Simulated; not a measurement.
**Simulated STM of Rh(110)-(3x1)-Gd, hollow site**

What would an STM show on Rh(110)-(3x1)-Gd, hollow site at several biases?

Calculated with an electronic-structure code; plane-wave DFT, PBE, built-in PAW, in the first sound run; inputs show where later runs differ.

### 1. The starting structure

The cell holds 16 atoms: 15 Rh and 1 Gd. Cell: a = 3.800 Å, b = 8.061 Å, c = 24.917 Å, α = 90.0°, β = 90.0°, γ = 90.0°. Vacuum lies along c.

### 2. Relaxation

The structure is relaxed first, because levels and dipoles at a surface follow the positions of the outer atoms.

input.yaml reads:

```yaml
crystal:
  lattice:
    - [3.8, 0.0, 0.0]
    - [0.0, 8.0610173055, 0.0]
    - [0.0, 0.0, 24.9169185349]
  atoms:
    - { symbol: Rh, position: [0.0, 0.0, 0.3411336754] }
    - { symbol: Rh, position: [0.0, 0.33333333, 0.3411336754] }
    - { symbol: Rh, position: [0.0, 0.66666667, 0.3411336754] }
    - { symbol: Rh, position: [0.5, 0.16666667, 0.3950529786] }
    - { symbol: Rh, position: [0.5, 0.5, 0.3950529786] }
    - { symbol: Rh, position: [0.5, 0.83333333, 0.3950529786] }
    - { symbol: Rh, position: [0.0, 0.0, 0.4489722817] }
    - { symbol: Rh, position: [0.0, 0.33333333, 0.4489722817] }
    - { symbol: Rh, position: [0.0, 0.66666667, 0.4489722817] }
    - { symbol: Rh, position: [0.5, 0.16666667, 0.5028915849] }
    - { symbol: Rh, position: [0.5, 0.5, 0.5028915849] }
    - { symbol: Rh, position: [0.5, 0.83333333, 0.5028915849] }
    - { symbol: Rh, position: [0.0, 0.0, 0.5568108881] }
    - { symbol: Rh, position: [0.0, 0.33333333, 0.5568108881] }
    - { symbol: Rh, position: [0.0, 0.66666667, 0.5568108881] }
    - { symbol: Gd, position: [0.5, 0.1666666667, 0.6588663246], spin: 7.0 }
magnetization:
  spin_polarized: true
kpoints:
  mp_grid: { grid: [7, 4, 1] }
hamiltonian:
  xc: pbe
scf:
  occupations: { method: fermi_dirac, width: 0.1 }
  convergence: { dr2_threshold: 1.0e-08 }
efield:
  axis: 3
  dipole_correction: true
  ramp_position: 0.97
  ramp_width: 0.06
relax:
  f_tol: 0.015
  max_steps: 90
  constraints: [{ sites: [0, 1, 2, 3, 4, 5] }]
output:
  write_potential: true
  write_density: true
  volumetric_format: npy
```

Launch:

```
$ dft run input.yaml --threads 4 --pin off --max-ram 12288MiB --backend cpu --events-out ev --progress --plain --runs-dir out
```

Numbers of over 12 decimals in the logs are rounded to 6 here.

The log of the run:

```text
Engine: dft, aarch64-unknown-linux-gnu
Pseudopotentials: kind: paw
Pseudopotential: Rh, paw, valence charge 17, recommended cutoff 420 eV (normal), Rh.paw
Pseudopotential: Gd, paw, valence charge 18, recommended cutoff 420 eV (normal), Gd.paw
Functional definition: PBE
  parameter kappa = 0.804
  parameter beta = 0.066725
  exchange = pbe_x(kappa = kappa, mu = beta*pi^2/3)
  correlation = pbe_c(beta = beta)
Crystal: 16 atoms, lattice volume = 763.252 Å³
Basis set: ecut = 420 eV, 14957 PW (Γ), exchange–correlation on 54×108×360 points (8 copies of the dense FFT grid, shifted against one another)
Bands: 168, of which v1, the nominal top of the filled ones, is band 137 counted from 1 (136 counted from 0)
Symmetry: 4 space group operations
k-points: 12 of 28
Non-local potential: Rh, projectors of the file, l = 0: 3, l = 1: 2, l = 2: 2, l = 3: 1
Non-local potential: Gd, projectors of the file, l = 0: 3, l = 1: 2, l = 2: 2, l = 3: 3
PAW form: soft (Blöchl's): semilocal exchange-correlation on the pseudo side does not see the compensation charge
PAW one-centre angular grid: Rh, 590 points (default); XC on 64 Gauss nodes
PAW one-centre angular grid: Gd, 590 points (default); XC on 64 Gauss nodes
Initial density: superposition of atomic densities (neutral atoms: chi_scale 0, normalization atom)
Starting moments: Σ|m| = 7 μB on 1 of 16 sites
Initial wavefunctions: pseudopotential atomic-orbital guess
Functional: x = pbe(κ = 0.804, μ = 0.219515), c = pbe(β = 0.066725)
SCF iter   1: F=—  HF=-105375.474415 eV  |F-HF|=—  |Δ(HF+E_count)|=         —  Δρ=2.60e-2 (↑2.56e-2 ↓2.60e-2)  dr2=4.40e1  dr2_m=1.23e-1  M=6.915 μB ∫|m|=6.971 μB  β_m=1.00  ethr=3.10e-3  p=0.000 e·Å  D=3.02e-7 V/Å  ΔV_dip=-0.00 eV  dr2_dipole=2.19e0  V_vac-E_F(+/−)=5.73/5.73 eV  ⟨swp⟩=7.7  Hψ=17025  notcnv=0  defer=25
Mixer restart at iter 1: flushing history
efield: sawtooth ramp at fractional position 0.9700 (set: `efield.ramp_position`, or a place that a band, a saddle search or an elastic batch's reference lends), width 0.0600; the density the first Hamiltonian is built on has a dipole p = 0.000 e·Å; the dipole correction subtracts the counter field D = 3.02e-7 V/Å, which shifts the + side's vacuum level by -0.00 eV against the − side's; the planar-averaged density in the ramp window peaks in size at 2.0e-6 e/Å³
preconditioner: auto → LDOS  [metal: Δε(μ)=0.002 eV  Ē_g=5.706 eV  σ=0.100 eV  W_gap=0.00  n_scr=160 (ndim 8)  ℏωp=16.5 eV  f_vac=0.596  D(μ)=28.80/eV (n_scr^D=248)]
spin=Collinear: LDOS preconditioning applied to the charge; magnetization (m = ρ↑ − ρ↓) channel mixes plain (no charge-response kernel on spin).
SCF iter   2: F=—  HF=-105368.274072 eV  |F-HF|=—  |Δ(HF+E_count)|=    7.20e0  Δρ=1.22e-2 (↑1.22e-2 ↓1.17e-2)  dr2=1.01e1  dr2_m=1.40e-2  M=6.863 μB ∫|m|=6.945 μB  β_m=0.39  ethr=3.10e-3  p=0.237 e·Å  D=5.63e-2 V/Å  ΔV_dip=-1.40 eV  dr2_dipole=3.15e-1  V_vac-E_F(+/−)=4.02/5.42 eV  ⟨swp⟩=2.8  Hψ=7154  notcnv=0  defer=105
density mixer auto → msr1: a metal under ldos (density of states about μ 3.08 of a free-electron gas's, 160 screened modes)
SCF iter   3: F=—  HF=-105366.897311 eV  |F-HF|=—  |Δ(HF+E_count)|=    1.38e0  Δρ=6.33e-3 (↑6.33e-3 ↓5.40e-3)  dr2=2.23e0  dr2_m=8.33e-2  M=6.900 μB ∫|m|=7.032 μB  β_m=0.48  ethr=3.10e-3  p=0.440 e·Å  D=1.04e-1 V/Å  ΔV_dip=-2.60 eV  dr2_dipole=1.08e0  V_vac-E_F(+/−)=2.54/5.14 eV  ⟨swp⟩=3.4  Hψ=6714  notcnv=0  defer=91
SCF iter   4: F=—  HF=-105366.895504 eV  |F-HF|=—  |Δ(HF+E_count)|=   1.81e-3  Δρ=3.00e-3 (↑2.84e-3 ↓3.00e-3)  dr2=4.93e-1  dr2_m=1.13e-2  M=6.933 μB ∫|m|=7.088 μB  β_m=0.64  ethr=8.18e-4  p=0.383 e·Å  D=9.07e-2 V/Å  ΔV_dip=-2.26 eV  dr2_dipole=1.30e-1  V_vac-E_F(+/−)=2.71/4.97 eV  ⟨swp⟩=2.2  Hψ=6545  notcnv=0  defer=84
SCF iter   5: F=—  HF=-105366.928536 eV  |F-HF|=—  |Δ(HF+E_count)|=   3.30e-2  Δρ=1.12e-3 (↑1.12e-3 ↓9.99e-4)  dr2=1.16e-1  dr2_m=1.58e-3  M=7.047 μB ∫|m|=7.256 μB  β_m=0.59  ethr=1.81e-4  p=0.359 e·Å  D=8.51e-2 V/Å  ΔV_dip=-2.12 eV  dr2_dipole=6.49e-2  V_vac-E_F(+/−)=2.66/4.78 eV  ⟨swp⟩=2.2  Hψ=6093  notcnv=0  defer=78
SCF iter   6: F=—  HF=-105366.936958 eV  |F-HF|=—  |Δ(HF+E_count)|=   8.42e-3  Δρ=7.22e-4 (↑7.22e-4 ↓3.80e-4)  dr2=4.24e-2  dr2_m=1.27e-3  M=7.080 μB ∫|m|=7.327 μB  β_m=0.71  ethr=4.25e-5  p=0.336 e·Å  D=7.97e-2 V/Å  ΔV_dip=-1.99 eV  dr2_dipole=2.06e-2  V_vac-E_F(+/−)=2.72/4.71 eV  ⟨swp⟩=2.0  Hψ=6476  notcnv=0  defer=78
SCF iter   7: F=—  HF=-105366.941782 eV  |F-HF|=—  |Δ(HF+E_count)|=   4.82e-3  Δρ=3.00e-4 (↑3.00e-4 ↓2.91e-4)  dr2=8.54e-4  dr2_m=4.64e-4  M=7.126 μB ∫|m|=7.433 μB  β_m=0.75  ethr=1.55e-5  p=0.313 e·Å  D=7.42e-2 V/Å  ΔV_dip=-1.85 eV  dr2_dipole=9.12e-10  V_vac-E_F(+/−)=2.82/4.67 eV  ⟨swp⟩=2.0  Hψ=6283  notcnv=0  defer=77
SCF iter   8: F=—  HF=-105366.942481 eV  |F-HF|=—  |Δ(HF+E_count)|=   6.99e-4  Δρ=1.31e-4 (↑1.31e-4 ↓9.31e-5)  dr2=3.85e-4  dr2_m=3.63e-5  M=7.141 μB ∫|m|=7.488 μB  β_m=0.75  ethr=3.13e-7  p=0.311 e·Å  D=7.37e-2 V/Å  ΔV_dip=-1.84 eV  dr2_dipole=6.26e-6  V_vac-E_F(+/−)=2.82/4.66 eV  ⟨swp⟩=3.0  Hψ=7915  notcnv=0  defer=77
SCF iter   9: F=—  HF=-105366.942706 eV  |F-HF|=—  |Δ(HF+E_count)|=   2.25e-4  Δρ=6.50e-5 (↑6.50e-5 ↓6.17e-5)  dr2=9.38e-5  dr2_m=1.63e-5  M=7.139 μB ∫|m|=7.505 μB  β_m=0.75  ethr=1.41e-7  p=0.313 e·Å  D=7.43e-2 V/Å  ΔV_dip=-1.85 eV  dr2_dipole=1.48e-7  V_vac-E_F(+/−)=2.81/4.67 eV  ⟨swp⟩=2.2  Hψ=6191  notcnv=0  defer=77
SCF iter  10: F=—  HF=-105366.942768 eV  |F-HF|=—  |Δ(HF+E_count)|=   6.28e-5  Δρ=5.07e-5 (↑5.07e-5 ↓3.52e-5)  dr2=4.87e-5  dr2_m=9.73e-6  M=7.133 μB ∫|m|=7.514 μB  β_m=0.78  ethr=3.43e-8  p=0.315 e·Å  D=7.46e-2 V/Å  ΔV_dip=-1.86 eV  dr2_dipole=1.13e-5  V_vac-E_F(+/−)=2.81/4.67 eV  ⟨swp⟩=2.6  Hψ=6263  notcnv=0  defer=77
SCF iter  11: F=—  HF=-105366.942815 eV  |F-HF|=—  |Δ(HF+E_count)|=   4.65e-5  Δρ=4.12e-5 (↑4.12e-5 ↓2.23e-5)  dr2=7.96e-5  dr2_m=4.39e-6  M=7.128 μB ∫|m|=7.525 μB  β_m=0.74  ethr=1.78e-8  p=0.315 e·Å  D=7.47e-2 V/Å  ΔV_dip=-1.86 eV  dr2_dipole=2.42e-5  V_vac-E_F(+/−)=2.81/4.67 eV  ⟨swp⟩=2.9  Hψ=6762  notcnv=0  defer=77
SCF iter  12: F=—  HF=-105366.942831 eV  |F-HF|=—  |Δ(HF+E_count)|=   1.64e-5  Δρ=1.67e-5 (↑1.59e-5 ↓1.67e-5)  dr2=4.96e-6  dr2_m=1.38e-6  M=7.122 μB ∫|m|=7.538 μB  β_m=0.72  ethr=1.78e-8  p=0.315 e·Å  D=7.48e-2 V/Å  ΔV_dip=-1.86 eV  dr2_dipole=1.27e-6  V_vac-E_F(+/−)=2.81/4.67 eV  ⟨swp⟩=2.8  Hψ=6528  notcnv=0  defer=77
[...]
density mixer auto → msr1: a metal under ldos (density of states about μ 2.82 of a free-electron gas's, 160 screened modes)
SCF iter   3: F=—  HF=-105369.013566 eV  |F-HF|=—  |Δ(HF+E_count)|=   6.00e-6  Δρ=5.93e-5 (↑5.93e-5 ↓5.20e-5)  dr2=2.03e-4  dr2_m=4.00e-6  M=7.053 μB ∫|m|=7.464 μB  β_m=0.61  ethr=1.75e-7  p=0.324 e·Å  D=7.68e-2 V/Å  ΔV_dip=-1.91 eV  dr2_dipole=4.49e-5  V_vac-E_F(+/−)=2.72/4.64 eV  ⟨swp⟩=2.0  Hψ=5036  notcnv=0  defer=78
SCF iter   4: F=—  HF=-105369.013564 eV  |F-HF|=—  |Δ(HF+E_count)|=   1.90e-6  Δρ=5.49e-6 (↑5.49e-6 ↓5.34e-6)  dr2=1.05e-6  dr2_m=2.63e-8  M=7.053 μB ∫|m|=7.464 μB  β_m=0.62  ethr=7.44e-8  p=0.324 e·Å  D=7.68e-2 V/Å  ΔV_dip=-1.91 eV  dr2_dipole=5.21e-8  V_vac-E_F(+/−)=2.72/4.64 eV  ⟨swp⟩=2.0  Hψ=5032  notcnv=0  defer=78
SCF iter   5: F=—  HF=-105369.013566 eV  |F-HF|=—  |Δ(HF+E_count)|=   1.87e-6  Δρ=3.04e-6 (↑3.04e-6 ↓2.69e-6)  dr2=4.58e-7  dr2_m=2.99e-9  M=7.053 μB ∫|m|=7.464 μB  β_m=0.64  ethr=3.85e-10  p=0.324 e·Å  D=7.69e-2 V/Å  ΔV_dip=-1.92 eV  dr2_dipole=2.81e-8  V_vac-E_F(+/−)=2.72/4.64 eV  ⟨swp⟩=2.8  Hψ=6891  notcnv=0  defer=78
SCF iter   6: F=—  HF=-105369.013567 eV  |F-HF|=—  |Δ(HF+E_count)|=   6.13e-7  Δρ=1.30e-6 (↑1.13e-6 ↓1.30e-6)  dr2=6.07e-8  dr2_m=1.95e-9  M=7.053 μB ∫|m|=7.464 μB  β_m=0.68  ethr=1.68e-10  p=0.324 e·Å  D=7.69e-2 V/Å  ΔV_dip=-1.92 eV  dr2_dipole=1.64e-9  V_vac-E_F(+/−)=2.72/4.64 eV  ⟨swp⟩=2.0  Hψ=5271  notcnv=0  defer=78
SCF iter   7: F=—  HF=-105369.013567 eV  |F-HF|=—  |Δ(HF+E_count)|=   2.59e-7  Δρ=5.50e-7 (↑5.50e-7 ↓5.20e-7)  dr2=1.30e-8  dr2_m=2.74e-10  M=7.053 μB ∫|m|=7.464 μB  β_m=0.67  ethr=2.22e-11  p=0.324 e·Å  D=7.69e-2 V/Å  ΔV_dip=-1.92 eV  dr2_dipole=4.82e-10  V_vac-E_F(+/−)=2.72/4.64 eV  ⟨swp⟩=2.2  Hψ=6111  notcnv=0  defer=78
SCF iter   8: F=-105369.013567 eV  HF=-105369.013567 eV  |F-HF|=7.42e-10  |Δ(HF+E_count)|=   3.67e-8  Δρ=4.64e-7 (↑1.88e-7 ↓4.64e-7)  dr2=5.45e-9  dr2_m=2.88e-10  M=7.053 μB ∫|m|=7.464 μB  ethr=3.66e-12  p=0.324 e·Å  D=7.69e-2 V/Å  ΔV_dip=-1.92 eV  dr2_dipole=6.43e-10  V_vac-E_F(+/−)=2.72/4.64 eV  ⟨swp⟩=9.4  Hψ=25273  notcnv=0
SCF 8 converged in 8 iterations: F = -105369.013567 eV  dr2 = 5.45e-9
relax step   8: F+E_penalty+E_count = -105369.01356685 eV  Δ(F+E_penalty+E_count) = -2.764e-4 eV  max|allowed force component| = 1.352e-2 eV/Å  Δτ_max = 0.0041 Å  (8 SCF iters, accepted)
NSCF: frozen V_eff on 12 k-points
the band table was solved once a step of the walk had ended and its energy, with any forces and stress, was formed, with the checks that follow a solve (17768 applications of the Hamiltonian). They found nothing against the state; the energy, forces and stress were not computed again (output.eigenvalues in the input reference)
WARN: The output density's exchange-correlation potential varies sharply where the density is thin. Do not read a vacuum level from v_tot or v_xc, or from such a field of the output density. On a cell that repeats whose density bears no net charge and no dipole along the vacuum's axis use v_es (v_loc + v_h of the components); under efield.dipole_correction with no amplitude use v_es + v_field, which holds any externa [...]
SCF converged after 8 iterations
Magnetization: 7.0529 μB (140.0265 up, 132.9735 down)
Absolute magnetization: 7.4634 μB (∫|ρ↑−ρ↓|, with the PAW one-centre terms)
Spin contamination: 1.3615 ħ² per cell (⟨S²⟩ above its minimum at these occupations)
Per-site moments (μB) at R_I (Å): [(0.028097, 1.089831), (0.028097, 1.089831), (0.00948508, 1.095457), (-0.00361623, 1.098740), (0.00389976, 1.099716), (0.00389976, 1.099716), (0.00981118, 1.089831), (0.00981118, 1.089831), (0.00046262, 1.094037), (-0.021093, 1.100394), (-0.016188, 1.076319), (-0.016188, 1.076319), (-0.044205, 1.086064), (-0.044205, 1.086064), (-0.043892, 1.076319), (6.906688, 1.157089)]
Free energy (F): -105369.013567 eV
Harris-Foulkes:  -105369.013567 eV  (|F-HF|=7.42e-10)
Internal energy: -105368.100902 eV  (E = F + TS)
E sigma→0 (E₀):  -105368.557234 eV
Entropy (-TS):   -0.912665 eV (-57.042 meV/atom)
Fermi energy:    4.021609 eV
Dipole field:    D = 0.076901 V/Å  (p = 0.324367 e·Å, saw-weighted, corrected)
Work function:   Φ+ = 2.7221 eV   Φ− = 4.6382 eV
Levels:          The Fermi level and band energies are counted from a zero that moves with the ramp; work functions are not
--- Per-component energies (eV) ---
  E_band       = -6041.753064
  E_kinetic    = 8990.903705
  E_local      = -479880.786622  (includes V_loc(G=0)·N_el)
  E_nonlocal   = 5630.893562
  E_hartree    = 233896.710916
  E_xc         = -3548.193364
  E_vxc        = -4412.605021  (∫ρ·V_xc dr)
  E_paw        = -60262.357189  (= ΣΔE_a)
  E_vpaw       = -4184.426610  (= ΣTr[D̂ρ^β])
  E_aug_tail   = 0.012904  (compensation charges beyond the density's cutoff)
  E_efield     = 0.012472  (sawtooth field / dipole correction)
  E_vefield    = 20.848181  (∫n·V_field dr)
  E_ewald      = 189804.702714
  E_smearing   = -0.912665  (= −TS)
  E_closure    = -0.000000  (closes the sum)
  Σ components = -105369.013567   (vs F -105369.013567, Δ=0.00e0)
--- Forces (eV/Å), atoms counted from 1 ---
  atom   1  Rh     0.00000000     0.00178911     0.66609971
  atom   2  Rh     0.00000000    -0.00178911     0.66609971
  atom   3  Rh     0.00000000     0.00000000     0.80249650
  atom   4  Rh     0.00000000    -0.00000000    -0.82023071
  atom   5  Rh     0.00000000    -0.02348443    -0.65312919
  atom   6  Rh     0.00000000     0.02348443    -0.65312919
  atom   7  Rh     0.00000000    -0.00094494    -0.00189122
  atom   8  Rh     0.00000000     0.00094494    -0.00189122
  atom   9  Rh     0.00000000    -0.00000000    -0.00223561
  atom  10  Rh     0.00000000    -0.00000000    -0.01352174
  atom  11  Rh     0.00000000     0.00217035    -0.00090732
  atom  12  Rh     0.00000000    -0.00217035    -0.00090732
  atom  13  Rh     0.00000000     0.00199824     0.00629530
  atom  14  Rh     0.00000000    -0.00199824     0.00629530
  atom  15  Rh     0.00000000     0.00000000     0.00013599
  atom  16  Gd     0.00000000     0.00000000     0.00040174
  max |Σ_I F_I| component: 1.92e-5 eV/Å
--- Band table (eV; the first three rows and the last of 24) ---
  k-point 0 ↑: bands = [... 133 lower, 3.6176, 3.6976, 3.7435, 3.8618, 3.8787, 3.9833, 4.0901, 4.1679, ... 27 higher]
  k-point 1 ↑: bands = [... 133 lower, 3.6374, 3.7100, 3.7115, 3.8567, 3.8863, 3.9259, 3.9983, 4.0687, ... 27 higher]
  k-point 2 ↑: bands = [... 133 lower, 3.6088, 3.6261, 3.6793, 3.7155, 3.8413, 3.9005, 4.0283, 4.0431, ... 27 higher]
  k-point 11 ↓: bands = [... 133 lower, 4.0699, 4.1442, 4.1519, 4.3024, 4.4839, 4.5256, 4.6728, 4.7184, ... 27 higher]
--- Relaxed structure (8 steps of the walk, 8 accepted, 0 SCFs on fresh bases) ---
  F+E_penalty+E_count = -105369.01356685 eV   max|allowed force component| = 1.352e-2 eV/Å
  atoms:
    - { symbol: Rh, position: [0.0, 1.6666666657894067e-9, 0.3411336754] }
    - { symbol: Rh, position: [0.0, 0.333333, 0.3411336754] }
    - { symbol: Rh, position: [0.0, 0.666667, 0.3411336754] }
    - { symbol: Rh, position: [0.5, 0.166667, 0.395053] }
    - { symbol: Rh, position: [0.5, 0.500000, 0.395053] }
    - { symbol: Rh, position: [0.5, 0.833333, 0.395053] }
    - { symbol: Rh, position: [0, 0.000291083, 0.447167] }
    - { symbol: Rh, position: [0, 0.333042, 0.447167] }
    - { symbol: Rh, position: [0.0, 0.666667, 0.447714] }
    - { symbol: Rh, position: [0.5, 0.166667, 0.505482] }
    - { symbol: Rh, position: [0.5, 0.501591, 0.506205] }
    - { symbol: Rh, position: [0.5, 0.831742, 0.506205] }
    - { symbol: Rh, position: [0, -0.00398132, 0.556468] }
    - { symbol: Rh, position: [0, 0.337315, 0.556468] }
    - { symbol: Rh, position: [0.0, 0.666667, 0.554156] }
    - { symbol: Gd, position: [0.5, 0.166667, 0.618201] }
```

The job ended after 23 min (4 threads of Arm Neoverse V2, shared host; peak memory 3.7 GiB; 1.5 h of CPU time).

The steps of the relaxation:

```tsv
step	energy less that of the first step (eV)	largest force component (eV/Å)
1	0.0000	2.3868
2	-0.6535	2.4775
3	-1.2046	2.3467
4	-1.6534	1.8543
5	-1.9451	0.9263
6	-2.0599	0.2244
7	-2.0705	0.0565
8	-2.0707	0.0135
```

Forces are held to the 4 operations that the run works with; a distortion that breaks them can't arise in this run.

The atoms that moved most (Å):

```tsv
atom	dx	dy	dz	length
Gd16	0.000	0.000	-1.013	1.013
Rh11	0.000	0.013	0.083	0.084
Rh12	0.000	-0.013	0.083	0.084
Rh15	0.000	0.000	-0.066	0.066
Rh10	0.000	0.000	0.065	0.065
Rh7	0.000	0.002	-0.045	0.045
Rh8	0.000	-0.002	-0.045	0.045
Rh14	0.000	0.032	-0.009	0.033
```

Numbers from this step:

| Quantity | Value |
| --- | --- |
| energy at zero smearing | -105368.5572 eV |
| total moment | 7.053 μB |
| work function, upper face | 2.722 eV |
| work function, lower face | 4.638 eV |
| dipole along the normal | 0.3244 e·Å |
| step between the vacuum levels | -1.916 eV |

Site moment by atom:

```tsv
atom	site moment (μB)
Rh1	0.03
Rh2	0.03
Rh3	0.01
Rh4	0.00
Rh5	0.00
Rh6	0.00
Rh7	0.01
Rh8	0.01
Rh9	0.00
Rh10	-0.02
Rh11	-0.02
Rh12	-0.02
Rh13	-0.04
Rh14	-0.04
Rh15	-0.04
Gd16	6.91
```

The relaxation took 8 steps and lowered the energy by 2.1 eV; the largest force on the free atoms ends at 0.014 eV/Å.

The work function of the upper face is 2.72 eV.

(Part 1 of 3 ends here.)

[Logs are printed without paths, hosts, clocks, repeated set-up lines and the standing remarks that a program may print on its own settings, such as how far it seeks lower states.]

[Hosts, paths, dates, database ids (printed as entryN), source tags and the programs' standing remarks are cut or masked in the printed files.]
